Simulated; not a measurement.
# Cu2Ni, from a guessed structure to a relaxed one

Starting from a made-up structure for Cu2Ni, the aim is the relaxed cell, its shortest contacts and, where a second run follows, its electronic structure.

Calculated with an electronic-structure code; DFT, PBE, plane-wave PAW, files of the set soft_1, scalar-relativistic, ferromagnetic start, cell and ions relaxed at zero pressure; PAW set soft_1.

### 1. The starting structure

The structure is trigonal, space group R32 (No. 155). The conventional cell has a = 4.158 Å, b = 4.158 Å, c = 12.558 Å, α = 90.00°, β = 90.00°, γ = 120.00°. Nearest to Cu lie 8 Cu at 2.38 to 2.51 Å and 4 Ni at 2.48 to 2.53 Å. Nearest to Cu lie 6 Ni at 2.40 Å and 6 Cu at 2.51 Å. Nearest to Ni lie 9 Cu at 2.40 to 2.53 Å and 3 Ni at 2.40 Å. Farther neighbours are not listed.

### 2. Relaxation of the guess

The guess takes its coordinates from another compound and its volume from a rule, so the cell and any free coordinates are relaxed together.

Input file input.yaml:

```yaml
crystal:
  lattice:
    - [2.079, 1.20031121, 4.186]
    - [-2.079, 1.20031121, 4.186]
    - [0.0, -2.400622419, 4.186]
  atoms:
    - { symbol: Cu, position: [0.329800005, 0.0, 0.670199995], spin: 0.6 }
    - { symbol: Cu, position: [0.5, 0.5, 0.5], spin: 0.6 }
    - { symbol: Cu, position: [0.0, 0.670199995, 0.329800005], spin: 0.6 }
    - { symbol: Cu, position: [0.670199995, 0.329800005, 0.0], spin: 0.6 }
    - { symbol: Ni, position: [0.83506667, 0.83506667, 0.83506667], spin: 1.0 }
    - { symbol: Ni, position: [0.16493333, 0.16493333, 0.16493333], spin: 1.0 }
magnetization:
  spin_polarized: true
kpoints:
  mp_grid: { grid: [8, 8, 8] }
scf:
  occupations: { method: fermi_dirac, width: 0.05 }
hamiltonian:
  xc: pbe
  pseudopotentials: { kind: paw, paw: { folder: soft_1 } }
relax:
  f_tol: 0.015
  max_steps: 70
  cell: {}
output:
  forces: true
  stress: true
```

Command:

```bash
$ dft run input.yaml --threads 4 --pin off --max-ram 10240MiB --backend cpu --events-out ev --progress --plain --runs-dir out
```

Numbers of over 12 decimals in the logs are rounded to 6 here.

The log of the run:

```text
Engine: dft, x86_64-unknown-linux-gnu
Pseudopotentials: kind: paw
Pseudopotential: Cu, paw, valence charge 19, recommended cutoff 420 eV (normal), soft_1/Cu.paw
Pseudopotential: Ni, paw, valence charge 18, recommended cutoff 420 eV (normal), soft_1/Ni.paw
Functional definition: PBE
  parameter kappa = 0.804
  parameter beta = 0.066725
  exchange = pbe_x(kappa = kappa, mu = beta*pi^2/3)
  correlation = pbe_c(beta = beta)
Crystal: 6 atoms, lattice volume = 62.676 Å³
Basis set: ecut = 420 eV, 1189 PW (Γ), exchange–correlation on 72×72×72 points (8 copies of the dense FFT grid, shifted against one another)
Bands: 70, of which v1, the nominal top of the filled ones, is band 56 counted from 1 (55 counted from 0)
Symmetry: 6 space group operations
Space group: R32 (ITA 155), of the structure as read, at distance tolerance 4.0e-5 Å
Magnetic group: BNS 155.45 (UNI 1275), of the structure as read, at distance tolerance 4.0e-5 Å
k-points: 65 of 512 (time reversal used)
Non-local potential: Cu, projectors of the file, l = 0: 3, l = 1: 2, l = 2: 3, l = 3: 1
Non-local potential: Ni, projectors of the file, l = 0: 3, l = 1: 2, l = 2: 3, l = 3: 1
PAW form: soft (Blöchl's): semilocal exchange-correlation on the pseudo side does not see the compensation charge
PAW one-centre angular grid: Cu, 590 points (default); XC on 64 Gauss nodes
PAW one-centre angular grid: Ni, 590 points (default); XC on 64 Gauss nodes
Initial density: superposition of atomic densities (chi_scale 0.1, normalization cell)
Starting moments: Σ|m| = 4.4 μB on 6 of 6 sites
Initial wavefunctions: pseudopotential atomic-orbital guess
Functional: x = pbe(κ = 0.804, μ = 0.219515), c = pbe(β = 0.066725)
SCF iter   1: F=—  HF=-38180.705822 eV  |F-HF|=—  |Δ(HF+E_count)|=         —  Δρ=1.81e-1 (↑1.81e-1 ↓1.69e-1)  dr2=5.27e1  dr2_m=8.69e-1  M=1.339 μB ∫|m|=1.716 μB  β_m=0.30  ethr=3.10e-3  ⟨swp⟩=4.7  Hψ=27723  notcnv=0  defer=117
Mixer restart at iter 1: flushing history
preconditioner: auto → Kerker (q_TF=auto, 3.005 Å⁻¹)  [metal: Δε(μ)=0.007 eV  Ē_g=10.494 eV  σ=0.050 eV  W_gap=0.03  n_scr=22 (ndim 8)  ℏωp=37.5 eV  f_vac=0.000  D(μ)=8.42/eV (n_scr^D=120)]
spin=Collinear: Kerker preconditioning applied to the charge; magnetization (m = ρ↑ − ρ↓) channel mixes plain (no charge-response kernel on spin).
SCF iter   2: F=—  HF=-38179.630656 eV  |F-HF|=—  |Δ(HF+E_count)|=    1.08e0  Δρ=3.88e-2 (↑3.88e-2 ↓3.12e-2)  dr2=1.88e0  dr2_m=3.42e-1  M=1.346 μB ∫|m|=1.654 μB  β_m=0.32  ethr=3.10e-3  ⟨swp⟩=3.1  Hψ=19604  notcnv=0  defer=768
SCF iter   3: F=—  HF=-38179.064508 eV  |F-HF|=—  |Δ(HF+E_count)|=   5.66e-1  Δρ=4.98e-2 (↑4.06e-2 ↓4.98e-2)  dr2=5.05e0  dr2_m=3.23e-1  M=1.076 μB ∫|m|=1.384 μB  β_m=0.43  ethr=1.68e-3  ⟨swp⟩=2.0  Hψ=14559  notcnv=0  defer=812
SCF iter   4: F=—  HF=-38179.460944 eV  |F-HF|=—  |Δ(HF+E_count)|=   3.96e-1  Δρ=2.12e-2 (↑2.12e-2 ↓1.94e-2)  dr2=7.18e-1  dr2_m=1.39e-1  M=0.717 μB ∫|m|=0.973 μB  β_m=0.47  ethr=1.68e-3  ⟨swp⟩=3.0  Hψ=14681  notcnv=0  defer=812
SCF iter   5: F=—  HF=-38179.482686 eV  |F-HF|=—  |Δ(HF+E_count)|=   2.17e-2  Δρ=2.43e-2 (↑1.28e-2 ↓2.43e-2)  dr2=7.08e-1  dr2_m=9.93e-2  M=0.627 μB ∫|m|=0.852 μB  β_m=0.65  ethr=6.41e-4  ⟨swp⟩=2.6  Hψ=14875  notcnv=0  defer=851
SCF iter   6: F=—  HF=-38179.694246 eV  |F-HF|=—  |Δ(HF+E_count)|=   2.12e-1  Δρ=2.79e-2 (↑2.56e-2 ↓2.79e-2)  dr2=1.03e0  dr2_m=2.60e-2  M=0.531 μB ∫|m|=0.684 μB  β_m=0.50  ethr=6.32e-4  ⟨swp⟩=2.3  Hψ=17039  notcnv=0  defer=851
SCF iter   7: F=—  HF=-38179.548405 eV  |F-HF|=—  |Δ(HF+E_count)|=         —  Δρ=2.10e-2 (↑2.10e-2 ↓6.18e-3)  dr2=1.44e-1  dr2_m=8.92e-2  M=0.300 μB ∫|m|=0.390 μB  β_m=0.50  ethr=6.32e-4  ⟨swp⟩=2.0  Hψ=15328  notcnv=0  defer=845
Mixer restart at iter 7: flushing history
SCF iter   8: F=—  HF=-38179.549892 eV  |F-HF|=—  |Δ(HF+E_count)|=   1.49e-3  Δρ=1.35e-2 (↑1.02e-2 ↓1.35e-2)  dr2=3.39e-2  dr2_m=6.46e-2  M=0.219 μB ∫|m|=0.295 μB  β_m=0.65  ethr=1.29e-4  ⟨swp⟩=2.2  Hψ=13141  notcnv=0  defer=845
SCF iter   9: F=—  HF=-38179.557387 eV  |F-HF|=—  |Δ(HF+E_count)|=   7.49e-3  Δρ=1.15e-2 (↑1.15e-2 ↓5.11e-3)  dr2=6.99e-2  dr2_m=2.14e-2  M=0.186 μB ∫|m|=0.248 μB  β_m=0.66  ethr=3.03e-5  ⟨swp⟩=2.1  Hψ=18807  notcnv=0  defer=845
SCF iter  10: F=—  HF=-38179.556490 eV  |F-HF|=—  |Δ(HF+E_count)|=   8.97e-4  Δρ=8.37e-3 (↑7.05e-3 ↓8.37e-3)  dr2=8.13e-2  dr2_m=5.55e-3  M=0.082 μB ∫|m|=0.116 μB  β_m=0.66  ethr=3.03e-5  ⟨swp⟩=2.0  Hψ=16965  notcnv=0  defer=845
SCF iter  11: F=—  HF=-38179.552556 eV  |F-HF|=—  |Δ(HF+E_count)|=   3.93e-3  Δρ=8.11e-3 (↑4.30e-3 ↓8.11e-3)  dr2=6.62e-2  dr2_m=2.65e-3  M=0.048 μB ∫|m|=0.069 μB  β_m=0.52  ethr=3.03e-5  ⟨swp⟩=2.0  Hψ=18417  notcnv=0  defer=842
SCF iter  12: F=—  HF=-38179.544599 eV  |F-HF|=—  |Δ(HF+E_count)|=   7.96e-3  Δρ=2.68e-3 (↑9.95e-4 ↓2.68e-3)  dr2=5.23e-3  dr2_m=6.46e-4  M=0.043 μB ∫|m|=0.059 μB  β_m=0.69  ethr=3.03e-5  ⟨swp⟩=2.5  Hψ=14003  notcnv=0  defer=842
SCF iter  13: F=—  HF=-38179.545160 eV  |F-HF|=—  |Δ(HF+E_count)|=   5.60e-4  Δρ=1.34e-3 (↑1.20e-3 ↓1.34e-3)  dr2=1.51e-3  dr2_m=4.65e-4  M=0.031 μB ∫|m|=0.043 μB  β_m=0.70  ethr=4.67e-6  ⟨swp⟩=2.0  Hψ=13066  notcnv=0  defer=842
SCF iter  14: F=—  HF=-38179.544792 eV  |F-HF|=—  |Δ(HF+E_count)|=   3.67e-4  Δρ=2.81e-4 (↑2.39e-4 ↓2.81e-4)  dr2=2.26e-5  dr2_m=3.32e-5  M=0.012 μB ∫|m|=0.018 μB  β_m=0.85  ethr=1.35e-6  ⟨swp⟩=2.1  Hψ=13472  notcnv=0  defer=842
SCF iter  15: F=—  HF=-38179.544800 eV  |F-HF|=—  |Δ(HF+E_count)|=   7.72e-6  Δρ=1.88e-4 (↑1.46e-4 ↓1.88e-4)  dr2=3.44e-5  dr2_m=7.08e-6  M=0.004 μB ∫|m|=0.006 μB  β_m=0.92  ethr=2.02e-8  ⟨swp⟩=2.0  Hψ=14529  notcnv=0  defer=842
SCF iter  16: F=—  HF=-38179.544799 eV  |F-HF|=—  |Δ(HF+E_count)|=   1.08e-6  Δρ=8.11e-5 (↑8.11e-5 ↓4.06e-5)  dr2=3.78e-6  dr2_m=1.16e-6  M=-0.002 μB ∫|m|=0.002 μB  β_m=0.90  ethr=2.02e-8  ⟨swp⟩=2.1  Hψ=12794  notcnv=0  defer=842
SCF iter  17: F=—  HF=-38179.544800 eV  |F-HF|=—  |Δ(HF+E_count)|=   6.94e-7  Δρ=3.39e-5 (↑3.39e-5 ↓2.40e-5)  dr2=1.40e-6  dr2_m=4.91e-8  M=0.000 μB ∫|m|=0.001 μB  β_m=0.95  ethr=3.37e-9  ⟨swp⟩=2.0  Hψ=14107  notcnv=0  defer=842
SCF iter  18: F=—  HF=-38179.544800 eV  |F-HF|=—  |Δ(HF+E_count)|=   8.92e-8  Δρ=2.25e-5 (↑2.25e-5 ↓1.01e-5)  dr2=3.93e-7  dr2_m=3.86e-8  M=0.000 μB ∫|m|=0.001 μB  β_m=0.90  ethr=1.25e-9  ⟨swp⟩=1.1  Hψ=9121  notcnv=0  defer=842
SCF iter  19: F=—  HF=-38179.544800 eV  |F-HF|=—  |Δ(HF+E_count)|=   7.44e-8  Δρ=5.73e-6 (↑5.73e-6 ↓4.02e-6)  dr2=4.36e-8  dr2_m=6.34e-10  M=0.000 μB ∫|m|=0.000 μB  β_m=0.94  ethr=3.51e-10  ⟨swp⟩=2.1  Hψ=12504  notcnv=0  defer=842
[...]
iter 1 solved again at ethr=2.60e-7 eV; its pass at ethr=3.10e-3 eV (dr2=2.91e-4 eV) is discarded
SCF iter   1: F=—  HF=-38180.014314 eV  |F-HF|=—  |Δ(HF+E_count)|=         —  Δρ=2.13e-3 (↑2.13e-3 ↓2.13e-3)  dr2=2.85e-4  dr2_m=5.77e-10  M=0.000 μB ∫|m|=0.000 μB  β_m=0.65  ethr=2.60e-7  ⟨swp⟩=2.9  Hψ=49021  notcnv=0
preconditioner: auto → Kerker (q_TF=auto, 2.556 Å⁻¹)  [metal: Δε(μ)=0.033 eV  Ē_g=10.621 eV  σ=0.050 eV  W_gap=0.16  n_scr=14 (ndim 8)  ℏωp=35.7 eV  f_vac=0.000  D(μ)=4.39/eV (n_scr^D=52)]
spin=Collinear: Kerker preconditioning applied to the charge; magnetization (m = ρ↑ − ρ↓) channel mixes plain (no charge-response kernel on spin).
SCF iter   2: F=—  HF=-38180.041003 eV  |F-HF|=—  |Δ(HF+E_count)|=   2.67e-2  Δρ=7.67e-4 (↑7.67e-4 ↓7.67e-4)  dr2=3.83e-5  dr2_m=2.21e-10  M=0.000 μB ∫|m|=0.000 μB  β_m=0.65  ethr=2.54e-7  ⟨swp⟩=1.8  Hψ=9266  notcnv=0
SCF iter   3: F=—  HF=-38180.044863 eV  |F-HF|=—  |Δ(HF+E_count)|=   3.86e-3  Δρ=8.86e-5 (↑8.82e-5 ↓8.86e-5)  dr2=1.19e-5  dr2_m=2.85e-10  M=0.000 μB ∫|m|=0.000 μB  β_m=0.48  ethr=3.42e-8  ⟨swp⟩=2.0  Hψ=12727  notcnv=0
SCF iter   4: F=—  HF=-38180.044861 eV  |F-HF|=—  |Δ(HF+E_count)|=   1.39e-6  Δρ=2.27e-5 (↑2.25e-5 ↓2.27e-5)  dr2=4.88e-7  dr2_m=2.41e-10  M=0.000 μB ∫|m|=0.000 μB  β_m=0.53  ethr=1.06e-8  ⟨swp⟩=2.0  Hψ=15522  notcnv=0
SCF iter   5: F=—  HF=-38180.044863 eV  |F-HF|=—  |Δ(HF+E_count)|=   1.69e-6  Δρ=2.27e-5 (↑2.27e-5 ↓2.27e-5)  dr2=5.96e-7  dr2_m=2.03e-10  M=0.000 μB ∫|m|=0.000 μB  β_m=0.53  ethr=4.35e-10  ⟨swp⟩=2.2  Hψ=13967  notcnv=0
SCF iter   6: F=—  HF=-38180.044863 eV  |F-HF|=—  |Δ(HF+E_count)|=   1.53e-7  Δρ=9.24e-6 (↑9.22e-6 ↓9.24e-6)  dr2=4.86e-8  dr2_m=9.62e-11  M=0.000 μB ∫|m|=0.000 μB  β_m=0.77  ethr=4.35e-10  ⟨swp⟩=2.0  Hψ=12486  notcnv=0
SCF iter   7: F=—  HF=-38180.044863 eV  |F-HF|=—  |Δ(HF+E_count)|=   3.01e-7  Δρ=1.12e-5 (↑1.07e-5 ↓1.12e-5)  dr2=2.13e-7  dr2_m=1.24e-10  M=0.000 μB ∫|m|=0.000 μB  β_m=0.77  ethr=4.34e-11  ⟨swp⟩=2.0  Hψ=13022  notcnv=0
SCF iter   8: F=—  HF=-38180.044864 eV  |F-HF|=—  |Δ(HF+E_count)|=   1.36e-7  Δρ=1.28e-5 (↑1.28e-5 ↓1.27e-5)  dr2=2.07e-7  dr2_m=5.87e-11  M=0.000 μB ∫|m|=0.000 μB  β_m=0.66  ethr=4.34e-11  ⟨swp⟩=2.0  Hψ=16316  notcnv=0
SCF iter   9: F=—  HF=-38180.044864 eV  |F-HF|=—  |Δ(HF+E_count)|=   4.11e-9  Δρ=4.89e-6 (↑4.68e-6 ↓4.89e-6)  dr2=3.42e-8  dr2_m=1.53e-10  M=0.000 μB ∫|m|=0.000 μB  β_m=0.83  ethr=4.34e-11  ⟨swp⟩=2.0  Hψ=13834  notcnv=0
SCF iter  10: F=—  HF=-38180.044864 eV  |F-HF|=—  |Δ(HF+E_count)|=   3.49e-9  Δρ=1.08e-6 (↑9.93e-7 ↓1.08e-6)  dr2=2.78e-9  dr2_m=3.91e-12  M=0.000 μB ∫|m|=0.000 μB  β_m=0.90  ethr=3.05e-11  ⟨swp⟩=2.0  Hψ=12127  notcnv=0
SCF iter  11: F=—  HF=-38180.044864 eV  |F-HF|=—  |Δ(HF+E_count)|=   1.03e-9  Δρ=3.48e-7 (↑3.48e-7 ↓2.82e-7)  dr2=1.96e-10  dr2_m=8.74e-12  M=0.000 μB ∫|m|=0.000 μB  β_m=0.95  ethr=2.48e-12  ⟨swp⟩=2.0  Hψ=12715  notcnv=0
SCF iter  12: F=—  HF=-38180.044864 eV  |F-HF|=—  |Δ(HF+E_count)|=  1.46e-11  Δρ=2.53e-7 (↑2.53e-7 ↓1.40e-7)  dr2=5.33e-11  dr2_m=5.24e-12  M=0.000 μB ∫|m|=0.000 μB  β_m=0.98  ethr=1.00e-12  ⟨swp⟩=1.0  Hψ=9100  notcnv=0
SCF iter  13: F=—  HF=-38180.044864 eV  |F-HF|=—  |Δ(HF+E_count)|=    0.00e0  Δρ=1.68e-7 (↑1.50e-7 ↓1.68e-7)  dr2=3.40e-11  dr2_m=2.77e-12  M=0.000 μB ∫|m|=0.000 μB  β_m=0.84  ethr=1.00e-12  ⟨swp⟩=1.0  Hψ=9100  notcnv=0
SCF iter  14: F=—  HF=-38180.044864 eV  |F-HF|=—  |Δ(HF+E_count)|=  1.46e-11  Δρ=2.35e-7 (↑2.35e-7 ↓2.12e-7)  dr2=1.14e-10  dr2_m=1.29e-13  M=0.000 μB ∫|m|=0.000 μB  β_m=0.92  ethr=1.00e-12  ⟨swp⟩=1.0  Hψ=9100  notcnv=0
SCF iter  15: F=—  HF=-38180.044864 eV  |F-HF|=—  |Δ(HF+E_count)|=    0.00e0  Δρ=1.80e-7 (↑1.66e-7 ↓1.80e-7)  dr2=6.21e-11  dr2_m=3.46e-14  M=0.000 μB ∫|m|=0.000 μB  β_m=0.70  ethr=1.00e-12  ⟨swp⟩=1.0  Hψ=9100  notcnv=0
SCF iter  16: F=-38180.044864 eV  HF=-38180.044864 eV  |F-HF|=1.46e-11  |Δ(HF+E_count)|=  1.46e-11  Δρ=6.41e-8 (↑5.92e-8 ↓6.41e-8)  dr2=8.46e-12  dr2_m=4.13e-15  M=0.000 μB ∫|m|=0.000 μB  ethr=1.00e-12  ⟨swp⟩=3.0  Hψ=23763  notcnv=0
the starting moments were not kept: the SCF closed with an absolute magnetisation of 6.1e-7 μB, where they sum to 4.4 μB in size (6 sites). That is at most 0.1 of that sum. Measured as dr2_m measures the in/out step, that magnetisation stands 4.2e-13 eV from none, at or under the dr2_threshold of 6.0e-11 eV: it is no larger than a step whose dr2_m would equal this threshold.
SCF 6 converged in 16 iterations: F = -38180.044864 eV  dr2 = 8.46e-12
relax step   6: F+E_penalty+E_count = -38180.04486358 eV  Δ(F+E_penalty+E_count) = -4.584e-3 eV  max|allowed force component| = 1.407e-3 eV/Å  Δτ_max = 0.0000 Å  P = -0.001 GPa  Ω = 69.237 Å³  stress off target by 4.98e-2 GPa  SCF on the basis re-selected at this cell (its energy is not comparable with the rows above)  (16 SCF iters)
basis re-selected at this cell: Δ(F+E_penalty+E_count) = -4.584e-3 eV, ΔP = +0.010 GPa vs the last step (what re-selecting the basis moved, of the pressure what is left beyond the Pulay correction that the steps carried, after the strain that the cell walked since its last selection, with what the two solves' SCF thresholds leave and, on support functions, any second-order correction that the steps lacked; it is no m [...]
SCF converged after 16 iterations
Magnetization: 0.0000 μB (56.0000 up, 56.0000 down)
Absolute magnetization: 0.0000 μB (∫|ρ↑−ρ↓|, with the PAW one-centre terms)
Spin contamination: 0.0000 ħ² per cell (⟨S²⟩ above its minimum at these occupations)
Per-site moments (μB) at R_I (Å): [(-3.658831312827679e-9, 1.037476), (1.2359562313485936e-8, 1.041907), (-3.658831275600087e-9, 1.037476), (-3.6588316907076565e-9, 1.037476), (2.6305868744039734e-7, 1.041907), (2.6305868685837384e-7, 1.041907)]
Free energy (F): -38180.044864 eV
Harris-Foulkes:  -38180.044864 eV  (|F-HF|=1.46e-11)
Internal energy: -38180.008438 eV  (E = F + TS)
E sigma→0 (E₀):  -38180.026651 eV
Entropy (-TS):   -0.036426 eV (-6.071 meV/atom)
Fermi energy:    16.604042 eV
--- Per-component energies (eV) ---
  E_band       = -2047.649106
  E_kinetic    = 1727.329081
  E_local      = -23537.659059  (includes V_loc(G=0)·N_el)
  E_nonlocal   = 3323.513243
  E_hartree    = 10625.670551
  E_xc         = -501.451326
  E_vxc        = -647.244383  (∫ρ·V_xc dr)
  E_paw        = -10574.157552  (= ΣΔE_a)
  E_vpaw       = -4164.933811  (= ΣTr[D̂ρ^β])
  E_aug_tail   = 0.004915  (compensation charges beyond the density's cutoff)
  E_ewald      = -19243.258291
  E_smearing   = -0.036426  (= −TS)
  E_closure    = 0.000000  (closes the sum)
  Σ components = -38180.044864   (vs F -38180.044864, Δ=0.00e0)
--- Forces (eV/Å), atoms counted from 1 ---
  atom   1  Cu    -0.00070327    -0.00121810     0.00000000
  atom   2  Cu    -0.00000000     0.00000000     0.00000000
  atom   3  Cu    -0.00070327     0.00121810    -0.00000000
  atom   4  Cu     0.00140654    -0.00000000    -0.00000000
  atom   5  Ni    -0.00000000    -0.00000000    -0.00055843
  atom   6  Ni    -0.00000000     0.00000000     0.00055843
  max |Σ_I F_I| component: 4.92e-17 eV/Å
--- Stress (GPa, compression-positive) ---
        0.022751       0.000000       0.000000
        0.000000       0.022751      -0.000000
        0.000000      -0.000000      -0.049785
  P = ⅓ Tr σ = -0.0014 GPa (-0.014 kbar)
--- Relaxed structure (5 steps of the walk, 5 accepted, 1 SCFs on fresh bases) ---
  F+E_penalty+E_count = -38180.04486358 eV   max|allowed force component| = 1.407e-3 eV/Å   (the final SCF, on the basis selected at the relaxed cell)
  cell:  # Å, volume = 69.2369 Å³
    - [2.187438, 1.262918, 4.177105]
    - [-2.187438, 1.262918, 4.177105]
    - [0, -2.525836, 4.177105]
  atoms:
    - { symbol: Cu, position: [0.331916, -5.551115123125783e-17, 0.668084] }
    - { symbol: Cu, position: [0.500000, 0.500000, 0.500000] }
    - { symbol: Cu, position: [2.220446049250313e-16, 0.668084, 0.331916] }
    - { symbol: Cu, position: [0.668084, 0.331916, 0.0] }
    - { symbol: Ni, position: [0.833269, 0.833269, 0.833269] }
    - { symbol: Ni, position: [0.166731, 0.166731, 0.166731] }
```

Wall time 3 min (4 threads of Intel Xeon Platinum 8375C at 2.90GHz (Ice Lake), shared host); peak memory 0.79 GiB; 11 min of CPU time.

Step by step:

```
step  energy less that of the first step (eV)  largest force component (eV/Å)  pressure (GPa)  volume (Å³)
   1                                   0.0000                          0.2873           21.36        62.68
   2                                  -0.3247                          0.1760           10.84        65.46
   3                                  -0.4852                          0.0546            1.78        68.53
   4                                  -0.4951                          0.0012            0.15        69.16
   5                                  -0.4955                          0.0012           -0.01        69.24
  6*                                  -0.5001                          0.0014            0.00        69.24
```

Relaxation steps marked * repeat the geometry before them on a plane-wave basis chosen anew for their cell, so energy and pressure can jump there.

Forces are held to the 6 operations that the run works with; a distortion that breaks them can't arise in this run.

```
conventional cell, symmetrised  before   after   change
                         a (Å)   4.158   4.375   +5.2 %
                         b (Å)   4.158   4.375   +5.2 %
                         c (Å)  12.558  12.531   -0.2 %
              volume (Å³/atom)   10.45   11.54  +10.5 %
```

The atoms that moved most (Å, as changes of fractional coordinates times the final cell):

```
atom      dx      dy      dz  length
 Ni5   0.000   0.000  -0.023   0.023
 Ni6   0.000   0.000   0.023   0.023
 Cu4  -0.009   0.000   0.000   0.009
 Cu3   0.005  -0.008   0.000   0.009
 Cu1   0.005   0.008   0.000   0.009
```

Final coordinates:

```
Cu Ni
1.0
     2.18744    1.26292    4.17710
    -2.18744    1.26292    4.17710
     0.00000   -2.52584    4.17710
Cu Ni
4 2
Direct
  0.33192 0.00000 0.66808
  0.50000 0.50000 0.50000
  0.00000 0.66808 0.33192
  0.66808 0.33192 0.00000
  0.83327 0.83327 0.83327
  0.16673 0.16673 0.16673
```

This step gave:

```
free energy             : -38180.0449 eV
energy at zero smearing : -38180.0267 eV
smearing term TS        : 0.03643 eV
Fermi energy            : 16.60 eV
electrons               : 112
symmetry operations     : 6
pressure                : -0.001427 GPa
```

The shortest distance of each pair, which need not be the same contact before and after:

```
 pair  guess (Å)  relaxed (Å)
Cu–Cu      2.375        2.515
Cu–Ni      2.401        2.526
Ni–Ni      2.401        2.526
```

The relaxation ends with a largest force component of 0.0014 eV/Å and a pressure of 0.00 GPa. The starting moments have collapsed: the run ends non-magnetic.

### 3. What came out

| Property | Result |
| --- | --- |
| space group, relaxed | R32 |
| conventional cell | a = 4.375, b = 4.375, c = 12.531 Å; α = 90.0°, β = 90.0°, γ = 120.0° |
| volume per atom | 11.54 Å³ (guess 10.45) |
| total moment | 0.00 μB in the cell of 6 atoms |

What this shows: Cu2Ni relaxes to R32 with a = 4.375, b = 4.375 and c = 12.531 Å. The guessed volume was 9 % too small. The space group R32 was held in the relaxation, so the end point is a stationary structure within it and may be a saddle against distortions or other arrangements. The moments died out from this one start and weren't seeded again at the relaxed cell. Mesh and cutoff weren't tested. No dispersion term is used, so weakly bound directions may come out too long. Nothing here tests whether the compound is stable against decomposition.

[Logs are printed without paths, hosts, clocks, repeated set-up lines and the standing remarks that a program may print on its own settings, such as how far it seeks lower states.]

[Hosts, paths, dates, database ids (printed as entryN), source tags and the programs' standing remarks are cut or masked in the printed files.]
